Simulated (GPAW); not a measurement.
Entries from a set of simulations; values are calculated unless marked as measured.

```
! title: The basis that the transmission of a B chain with a C atom on top of one atom needs
! method: GPAW LCAO, PAW setups; Landauer transmission from Green's functions with principal layers (ASE), zero bias (and 1 further level or step)
! program: GPAW 26.7.0
! settings of one run: DZP basis, PBE, grid spacing 0.2 Å, smearing width 0.1 eV, energies (-2, 2, 0.05) eV, broadening 0.0001 eV, 1×1×4 SCF mesh, 18 k-points along the leads, period 6.2 Å, temperature 300 K, bias (0.1, 0.2, 0.5, 1, 1.5, 2) V
! cost: 6 runs, 2.6 min in all on 1 thread of Arm Neoverse V2, shared host (the runs of this entry)
! notes: The geometry was built from estimated bond lengths and not relaxed, so the numbers describe this model structure. The run had no spin polarisation, so a magnetic state, which chains and small molecules with open shells often have, wasn’t tested. The currents use the zero-bias T(E) throughout, which holds only while the bias is small against the distance to the nearest feature.
! conductance: 1.61 G₀
! transmission at the Fermi level, mean of the spins: 1.62
! thermopower: -1.99 μV/K
CELL_PARAMETERS angstrom
9.00000 0.00000 0.00000
0.00000 9.00000 0.00000
0.00000 0.00000 20.15000
ATOMIC_POSITIONS crystal
B 0.50000 0.50000 0.03846
B 0.50000 0.50000 0.11538
B 0.50000 0.50000 0.19231
B 0.50000 0.50000 0.26923
B 0.50000 0.50000 0.34615
B 0.50000 0.50000 0.42308
B 0.50000 0.50000 0.50000
C 0.64101 0.50000 0.50000
B 0.50000 0.50000 0.57692
B 0.50000 0.50000 0.65385
B 0.50000 0.50000 0.73077
B 0.50000 0.50000 0.80769
B 0.50000 0.50000 0.88462
B 0.50000 0.50000 0.96154
```

[Logs are printed without paths, hosts, clocks, repeated set-up lines and the standing remarks that a program may print on its own settings, such as how far it seeks lower states.]

[Hosts, paths, dates, database ids (printed as entryN), source tags and the programs' standing remarks are cut or masked in the printed files.]
